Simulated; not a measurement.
# 1T-SbTeI monolayer in a perpendicular field

Aim: how the 1T-SbTeI monolayer screens a field along its normal, and what the field does to its bands. A positive field points along +c.

Program: an electronic-structure code. Level of theory: plane-wave DFT, PBE-D3(BJ), built-in PAW (set soft_1); PAW set soft_1. Results are calculated unless marked as measured.

Report form: the programs' logs are mostly left out.

## Step 1: The starting structure

The cell holds 3 atoms: 1 I, 1 Sb and 1 Te. Its edges and angles: a = 4.277 Å, b = 4.277 Å, c = 37.227 Å, α = 90.0°, β = 90.0°, γ = 120.0°. Vacuum lies along c.

## Step 2: Relaxation

The starting cell is a guess, so the in-plane lattice and the atoms are relaxed first, with the slab cut off from its images along the normal.

File input.yaml:

```yaml
crystal:
  lattice:
    - [4.27725, 0.0, 0.0]
    - [-2.138625, 3.7042071583, 0.0]
    - [0.0, 0.0, 37.2274305558]
  atoms:
    - { symbol: I, position: [0.6666666667, 0.3333333333, 0.4579956163] }
    - { symbol: Sb, position: [0.0, 0.0, 0.5018373409] }
    - { symbol: Te, position: [0.3333333333, 0.6666666667, 0.5420043837] }
  periodic: [true, true, false]
kpoints:
  mp_grid: { grid: [12, 12, 1] }
hamiltonian:
  xc: pbe
  dispersion: d3bj
  pseudopotentials: { kind: paw, paw: { folder: soft_1 } }
scf:
  occupations: { method: fermi_dirac, width: 0.05 }
  convergence: { dr2_threshold: 1.0e-09 }
relax:
  f_tol: 0.004
  max_steps: 90
  cell: {}
output:
  write_potential: true
  write_density: true
  volumetric_format: npy
```

Run with:

```bash
$ dft run input.yaml --threads 2 --pin off --max-ram 3072MiB --backend cpu --events-out ev --progress --plain --runs-dir out
```

The job ended after 2.3 min (2 threads of Arm Neoverse V1, shared host; peak memory 0.82 GiB).

The steps of the relaxation:

| step | energy less that of the first step (eV) | largest force component (eV/Å) | volume (Å³) |
| --- | --- | --- | --- |
| 1 | 0.0000 | 2.0171 | 589.82 |
| 2 | -0.4462 | 0.6888 | 595.02 |
| 3 | -0.4983 | 0.2757 | 591.45 |
| 4 | -0.5115 | 0.0452 | 587.79 |
| 5 | -0.5131 | 0.0177 | 583.53 |
| 6 | -0.5137 | 0.0097 | 580.20 |
| 7 | -0.5137 | 0.0024 | 579.80 |
| 8* | -0.5135 | 0.0024 | 579.80 |

Relaxation steps marked * repeat the geometry before them on a plane-wave basis chosen anew for their cell, so energy and pressure can jump there.

Forces are held to the 6 operations that the run works with; a distortion that breaks them can't arise in this run.

| cell as run | before | after | change |
| --- | --- | --- | --- |
| a (Å) | 4.277 | 4.241 | -0.9 % |
| b (Å) | 4.277 | 4.241 | -0.9 % |

The atoms that moved most (Å, along periodic axes as changes of fractional coordinates times the final cell, across vacuum about the mean position):

| atom | dx | dy | dz | length |
| --- | --- | --- | --- | --- |
| I1 | 0.000 | 0.000 | -0.344 | 0.344 |
| Te3 | 0.000 | 0.000 | 0.275 | 0.275 |
| Sb2 | 0.000 | 0.000 | 0.069 | 0.069 |

Final coordinates:

```xyz
3
Lattice="4.2407 0.0000 0.0000 -2.1204 3.6726 0.0000 0.0000 0.0000 37.2274" Properties=species:S:1:pos:R:3
I     2.1204    1.2242   16.7063
Sb    0.0000    0.0000   18.7511
Te    0.0000    2.4484   20.4521
```

The lattice constant a goes from 4.277 to 4.241 Å.

## Step 3: Single point, field 0

A sawtooth potential applies the field, turning back in the middle of the vacuum. With the dipole correction the typed value is the field outside the slab. The induced dipole is small, so the SCF threshold is tight.

The cell differs from the one that the last finished run ended in (c 37.227 → 21.746 Å).

File input.yaml:

```yaml
crystal:
  lattice:
    - [4.2407314205, 0.0, 0.0]
    - [-2.1203657102, 3.6725811407, 0.0]
    - [0.0, 0.0, 21.7458158813]
  atoms:
    - { symbol: I, position: [0.6666666667, 0.3333333333, 0.4138727215] }
    - { symbol: Sb, position: [0.0, 0.0, 0.5079059855] }
    - { symbol: Te, position: [0.3333333333, 0.6666666667, 0.5861272785] }
kpoints:
  mp_grid: { grid: [12, 12, 1] }
  band_path:
    path: [[0, 0, 0], [0.5, 0, 0], [0.33333333, 0.33333333, 0], [0, 0, 0]]
    npoints: 16
hamiltonian:
  xc: pbe
  dispersion: d3bj
  pseudopotentials: { kind: paw, paw: { folder: soft_1 } }
scf:
  occupations: { method: fermi_dirac, width: 0.02585 }
  convergence: { dr2_threshold: 1.0e-10 }
efield:
  axis: 3
  dipole_correction: true
  ramp_position: 0.97
  ramp_width: 0.06
  amplitude: 0
output:
  dos: { projected: true, e_range: [-6, 5] }
  write_potential: true
  write_density: true
  volumetric_format: npy
  elf: true
```

The job ended after 25 s (2 threads; peak memory 0.65 GiB).

Numbers from this step:

* gap on the k-mesh: 1.266 eV
* dipole along the normal: 0.03933 e·Å
* gap along the path: 1.266 eV
* smallest direct gap along the path: 1.576 eV
* step between the vacuum levels: -0.4569 eV
* ionisation energy, upper face: 5.084 eV
* electron affinity, upper face: 3.819 eV
* ionisation energy, lower face: 5.541 eV
* gap, the smaller of path and mesh: 1.266 eV

Running mean over a fixed 2.8 Å (it still follows the layers) of the planar mean; the ramp of the sawtooth is left out. Table of electron's electrostatic potential energy less the Fermi level by z:

| z (Å) | electron's electrostatic potential energy less the Fermi level (eV) |
| --- | --- |
| 2.90 | 4.88 |
| 3.33 | 4.88 |
| 3.77 | 4.88 |
| 4.20 | 4.88 |
| 4.64 | 4.88 |
| 5.07 | 4.88 |
| 5.51 | 4.87 |
| 5.94 | 4.84 |
| 6.38 | 4.73 |
| 6.81 | 4.31 |
| 7.25 | 3.12 |
| 7.68 | 1.63 |
| 8.12 | 0.107 |
| 8.55 | -1.11 |
| 8.99 | -2.06 |
| 9.42 | -3.38 |
| 9.86 | -4.34 |
| 10.29 | -4.66 |
| 10.73 | -4.69 |
| 11.02 | -4.77 |
| 11.45 | -5.14 |
| 11.89 | -5.32 |
| 12.32 | -4.58 |
| 12.76 | -3.04 |
| 13.19 | -1.53 |
| 13.63 | -0.0655 |
| 14.06 | 1.36 |
| 14.50 | 2.65 |
| 14.93 | 3.79 |
| 15.37 | 4.24 |
| 15.80 | 4.37 |
| 16.24 | 4.41 |
| 16.67 | 4.42 |
| 17.11 | 4.43 |
| 17.54 | 4.43 |
| 17.98 | 4.43 |
| 18.41 | 4.43 |
| 18.85 | 4.43 |

The density of states has structure finer than the step of the table below, so its rows give means over 0.2 eV, whole bins alone (the curve runs from -6 to 2.6 eV). Peaks (eV: height): -4.76: 9.21, -2.36: 8.61, -2.28: 8.35, -2.20: 6.35, -1.97: 6.02, 1.99: 6.37, 2.22: 11.6.

The density of states by energy, zero at the Fermi level of the run, which the smearing sets inside the gap; means over each step:

| energy (eV) | density of states (states/eV a cell) |
| --- | --- |
| -5.2 | 0 |
| -5.0 | 1.63 |
| -4.8 | 3.49 |
| -4.6 | 1.50 |
| -4.4 | 1.95 |
| -4.2 | 2.04 |
| -4.0 | 2.41 |
| -3.8 | 3.57 |
| -3.6 | 3.22 |
| -3.4 | 3.13 |
| -3.2 | 2.17 |
| -3.0 | 1.96 |
| -2.8 | 1.47 |
| -2.6 | 1.91 |
| -2.4 | 5.83 |
| -2.2 | 4.65 |
| -2.0 | 3.89 |
| -1.8 | 3.76 |
| -1.6 | 2.95 |
| -1.4 | 2.30 |
| -1.2 | 2.64 |
| -1.0 | 1.67 |
| -0.8 | 1.89 |
| -0.6 | 0.287 |
| -0.4 | 0 |
| -0.2 | 0 |
| 0.0 | 0 |
| 0.2 | 0 |
| 0.4 | 0 |
| 0.6 | 0.0316 |
| 0.8 | 0.353 |
| 1.0 | 1.05 |
| 1.2 | 2.63 |
| 1.4 | 4.48 |
| 1.6 | 3.66 |
| 1.8 | 2.08 |
| 2.0 | 4.99 |
| 2.2 | 7.81 |
| 2.4 | 2.04 |

Projected DOS per atom over height of the atomic layer and energy from the Fermi level. Layers: I Sb Te from below.

Ten even steps from '0' (0.00 states/eV) to '9' (2.80 states/eV), each cell a mean:
```
142
296
163
162
010
000
000
000
101
313
414
705
917
312
221
432
432
232
232
111
000
000
```
Columns: height of the atomic layer (Å) from 9 to 12.7 (not evenly spaced); rows upwards: energy from the Fermi level (eV) from -5.96 to 2.59.

Electronic bands along the path, in eV, zero at the Fermi level of the run, which the smearing sets inside the gap:

| point | band 21 | band 22 | band 23 | band 24 | band 25 | band 26 | band 27 | band 28 |
| --- | --- | --- | --- | --- | --- | --- | --- | --- |
| Γ | -2.04 | -1.44 | -1.44 | -1.17 | 0.61 | 1.17 | 1.17 | 3.90 |
| halfway | -2.88 | -2.32 | -1.56 | -1.07 | 1.15 | 1.81 | 2.21 | 4.17 |
| M | -3.39 | -2.41 | -1.80 | -1.76 | 1.23 | 2.09 | 2.12 | 3.64 |
| halfway | -3.74 | -2.32 | -2.24 | -1.34 | 1.70 | 2.10 | 2.24 | 4.27 |
| K | -4.24 | -2.39 | -2.25 | -1.33 | 1.74 | 2.25 | 2.59 | 5.89 |
| halfway | -2.95 | -2.27 | -1.97 | -0.84 | 1.34 | 1.94 | 2.22 | 4.40 |
| Γ | -2.04 | -1.44 | -1.44 | -1.17 | 0.61 | 1.17 | 1.17 | 3.90 |

ELF in the ca plane at fractional y = 0.000, with atoms of Sb within 0.2 Å of it. It is the smooth field of the valence electrons, not physical close to the nuclei.

Ten even steps from '0' (0.00) to '9' (0.77), each cell a mean:
```
00000000000000014641024421000000000000000000
00000000000011113554344432110000000000000000
00000000001345543455555555542100000000000000
00000000013689986333445778875310000000000000
00000000125899998521136788887521000000000000
00000000135899998521136778997531000000000000
00000000024799997422246788886420000000000000
00000000012577764344555667654210000000000000
00000000000123323455555543321000000000000000
00000000000000013552134421100000000000000000
00000000000000014631114421000000000000000000
```
Columns run along c (16.0 Å, from fractional 0.18 to 0.91 of the cell), rows up along a (4.2 Å). Atoms in or near the plane, at fractional coordinates: Sb at (0.51, 0.00).

Electrostatic potential energy in the ca plane at fractional y = 0.000, with atoms of Sb within 0.2 Å of it. With pseudopotentials it is smooth inside the atoms' cores, unlike the true potential.

Ten even steps from '0' (-35 eV) to '9' (4 eV), each cell a mean:
```
99999999999999998500001689999999999999999999
99999999999999998730005899999999999999999999
99999999999999999875567899999999999999999999
99999999999999889988888888999999999999999999
99999999999998888999998888899999999999999999
99999999999998888999998877899999999999999999
99999999999998889999998888899999999999999999
99999999999999999887778889999999999999999999
99999999999999999852136899999999999999999999
99999999999999998610003789999999999999999999
99999999999999998400001689999999999999999999
```
Columns run along c (16.0 Å, from fractional 0.18 to 0.91 of the cell; values clipped at the 3rd and 97th percentile), rows up along a (4.2 Å). Atoms in or near the plane, at fractional coordinates: Sb at (0.51, 0.00).

Valence density in the ca plane at fractional y = 0.000, with atoms of Sb within 0.2 Å of it. It is the smooth field of the valence electrons, not physical close to the nuclei.

Ten steps, logarithmic in the rise over the least value, from '0' (0 e/Å³) to '9' (13 e/Å³), each cell a mean:
```
00000000000000000000013689742100000000000000
00000000000000000000112466531100000000000000
00000000000000000011111223221110000000000000
00000000000000000112111111111211000000000000
00000000000000000122211101112221100000000000
00000000000000001122221000112221100000000000
00000000000000000122211111112221100000000000
00000000000000000111111122221111000000000000
00000000000000000001112344321110000000000000
00000000000000000000013578632100000000000000
00000000000000000000013799842100000000000000
```
Columns run along c (16.0 Å, from fractional 0.09 to 0.83 of the cell), rows up along a (4.2 Å). Atoms in or near the plane, at fractional coordinates: Sb at (0.51, 0.00).

The gap is 1.27 eV, with the valence edge 5.08 eV and the conduction edge 3.82 eV under the upper vacuum level. Spin-orbit coupling, left out in this run, matters for the bands of elements this heavy.

## Step 4: Single point, field 0.1 V/Å

Edit input.yaml of step 3 so:

```diff
@@ -24,7 +24,6 @@
   dipole_correction: true
-  ramp_position: 0.97
-  ramp_width: 0.06
-  amplitude: 0
+  ramp_position: 0.9577
+  ramp_width: 0.0842
+  amplitude: 0.1
 output:
-  dos: { projected: true, e_range: [-6, 5] }
   write_potential: true
@@ -32,2 +31 @@
   volumetric_format: npy
-  elf: true
```

Elapsed: 24 s, on 2 threads; peak memory 0.59 GiB.

The dipole is 0.0920 e·Å, 0.0527 e·Å from its value without field, and the gap 1.262 eV.

## Step 5: Atoms held, field -0.1 V/Å

Edit input.yaml of step 4 so:

```diff
@@ -26,3 +26,3 @@
   ramp_width: 0.0842
-  amplitude: 0.1
+  amplitude: -0.1
 output:
```

It took 24 s on 2 threads; peak memory 0.59 GiB; 47 s of CPU time.

The dipole is -0.0134 e·Å, -0.0527 e·Å from its value without field, and the gap 1.269 eV.

## Step 6: Response, atoms held

This step: plane-wave DFT, PBE-D3(BJ), built-in PAW (set soft_1); response to a field along the normal, atoms held; PAW set soft_1.

The dipoles give the slope, and the difference of two potentials shows where the field is screened.

This step gave:

| Item | Value |
| --- | --- |
| equivalent conductor thickness p/(ε₀AE) | 6.120 Å |
| distance between the outer atoms | 3.746 Å |

Table of dipole of the cell by applied field:

| applied field (V/Å) | dipole of the cell (e·Å) |
| --- | --- |
| -0.1000 | -0.0134 |
| 0.0000 | 0.0393 |
| 0.1000 | 0.0920 |

Local field over the applied field, running mean. From the potentials at -0.1 and 0.1 V/Å; running mean over 2.5 Å. The local field over applied field by z:

| z (Å) | local field over applied field |
| --- | --- |
| 4.06 | 0.999 |
| 4.49 | 0.999 |
| 4.78 | 0.997 |
| 5.22 | 0.993 |
| 5.51 | 0.986 |
| 5.94 | 0.965 |
| 6.23 | 0.939 |
| 6.67 | 0.868 |
| 6.96 | 0.796 |
| 7.39 | 0.661 |
| 7.68 | 0.561 |
| 8.12 | 0.406 |
| 8.41 | 0.309 |
| 8.84 | 0.182 |
| 9.28 | 0.0972 |
| 9.57 | 0.0665 |
| 10.00 | 0.0429 |
| 10.29 | 0.0328 |
| 10.73 | 0.0212 |
| 11.02 | 0.0171 |
| 11.45 | 0.0155 |
| 11.74 | 0.0185 |
| 12.18 | 0.0360 |
| 12.47 | 0.0642 |
| 12.90 | 0.148 |
| 13.34 | 0.274 |
| 13.63 | 0.371 |
| 14.06 | 0.525 |
| 14.35 | 0.626 |
| 14.79 | 0.764 |
| 15.08 | 0.840 |
| 15.51 | 0.920 |
| 15.80 | 0.952 |
| 16.24 | 0.979 |
| 16.53 | 0.988 |
| 16.96 | 0.995 |
| 17.25 | 0.997 |
| 17.69 | 0.999 |

Electrons, planar mean, per unit field. Induced electron density against z:

| z (Å) | induced electron density (e/Å³ per V/Å) |
| --- | --- |
| 4.5 | 5.9e-6 |
| 5.0 | 1.9e-5 |
| 5.5 | 6.0e-5 |
| 6.0 | 1.8e-4 |
| 6.5 | 5.1e-4 |
| 7.0 | 0.00129 |
| 7.5 | 0.00269 |
| 8.0 | 0.00337 |
| 8.5 | 0.00171 |
| 9.0 | 7.9e-4 |
| 9.5 | 2.2e-4 |
| 10.0 | -2.2e-4 |
| 10.5 | -1.9e-4 |
| 11.0 | 4.5e-4 |
| 11.5 | 5.0e-4 |
| 12.0 | -3.5e-4 |
| 12.5 | -4.9e-4 |
| 13.0 | -0.00122 |
| 13.5 | -0.00227 |
| 14.0 | -0.00324 |
| 14.5 | -0.00214 |
| 15.0 | -0.00101 |
| 15.5 | -4.1e-4 |
| 16.0 | -1.6e-4 |
| 16.5 | -5.8e-5 |
| 17.0 | -2.0e-5 |
| 17.5 | -6.8e-6 |

The smaller of the gaps on the path and on the k-mesh, counted as 0 under 0.03 eV. The gap by applied field:

| applied field (V/Å) | gap (eV) |
| --- | --- |
| -0.1000 | 1.27 |
| 0.0000 | 1.27 |
| 0.1000 | 1.26 |

By hand: between -0.1 and 0.1 V/Å the dipole changes by 0.1053 e·Å, a slope of 0.5267 e·Å²/V. A perfect conductor of thickness t has p = ε₀AEt, so t = 180.95 × 0.5267 / 15.574 = 6.12 Å (e/ε₀ = 180.95 V·Å, A in Å²).

The induced dipole is that of a conductor 6.12 Å thick.

## Step 7: Outcome

```yaml
gap_without_field: 1.27 eV
ionisation_energy_upper_face: 5.08 eV
electron_affinity_upper_face: 3.82 eV
step_between_the_vacuum_levels: -0.457 eV
equivalent_conductor_thickness_atoms_held: 6.12 Å
```

In words: The induced dipole equals that of a perfect conductor 6.12 Å thick, while the outer atoms lie 3.75 Å apart; an out-of-plane ε follows only once a thickness t is chosen, by 1 − 1/ε = 6.12 Å / t. The two faces differ: the vacuum level above lies 0.46 eV lower than the one below. The gap stays within 0.01 eV of 1.27 eV over the fields run, up to 0.1 V/Å in size. Semilocal functionals give gaps that are too small, and excitons are not included. Spin-orbit coupling is left out, which matters for the bands of elements this heavy.

[Logs are printed without paths, hosts, clocks, repeated set-up lines and the standing remarks that a program may print on its own settings, such as how far it seeks lower states.]

[Hosts, paths, dates, database ids (printed as entryN), source tags and the programs' standing remarks are cut or masked in the printed files.]

[Maps of the electrostatic potential energy from the program leave out the sawtooth potential of an applied field or a dipole correction, so their vacuum need not be flat; planar profiles and work functions include it.]

[The density of states shown here was stored with 400 of the rows of the run's finer table, so its peaks can read low, often by over a quarter, or be missed, and its means over a window can be off by a tenth or more.]
